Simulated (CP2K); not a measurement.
Two runs for the N K edge of imidazole. Run A: CP2K XAS_TDP, all-electron GAPW, PBEh(45%), aug-cc-pVDZ, TDA, no relativity. Run B differs in one setting.

First lines with a strength over 0.0015. A:

| atom | energy (eV) | states | strength, one atom |
| --- | --- | --- | --- |
| N3 (bonded to 2 C and H) | 398.25 | 1 | 0.0355 |
|  | 399.19 | 1 | 0.0156 |
|  | 401.88 | 2 | 0.0049 |
|  | 402.39 | 1 | 0.0040 |
|  | 402.73 | 1 | 0.0035 |
| N5 (bonded to 2 C) | 395.74 | 1 | 0.0515 |
|  | 398.48 | 1 | 0.0024 |
|  | 399.20 | 1 | 0.0026 |
|  | 401.16 | 2 | 0.0116 |
|  | 401.42 | 2 | 0.0026 |

B:

```
                    atom  energy (eV)  states  strength, one atom
N3 (bonded to 2 C and H)       403.17       1              0.0350
                               404.10       1              0.0154
                               406.80       2              0.0049
                               407.31       1              0.0040
                               407.65       1              0.0035
      N5 (bonded to 2 C)       400.69       1              0.0509
                               403.43       1              0.0023
                               404.15       1              0.0026
                               406.11       2              0.0115
                               406.37       2              0.0025
```

Question: Which was it: the functional, the basis, scalar relativity switched on, GW2X switched on?

GW2X switched on. GW2X shifts an atom's lines together and keeps their spacings. Against PBEh(45%) in aug-cc-pVDZ, the leading lines move by +4.92 eV (N3, to 403.17) and +4.95 eV (N5, to 400.69).

Wall times of the underlying runs (CP2K, core-level spectrum, PBEh(45%), all-electron, C3H4N2, 9 atoms, basis aug-cc-pVDZ): 2 runs, 22 to 68 s each, on 2 threads of Arm Neoverse V1, shared host.

[Banner, clock and machine lines of the logs are left out without a mark of their own.]

[Logs are printed without paths, hosts, clocks, repeated set-up lines and the standing remarks that a program may print on its own settings, such as how far it seeks lower states.]

[Hosts, paths, dates, database ids (printed as entryN), source tags and the programs' standing remarks are cut or masked in the printed files.]
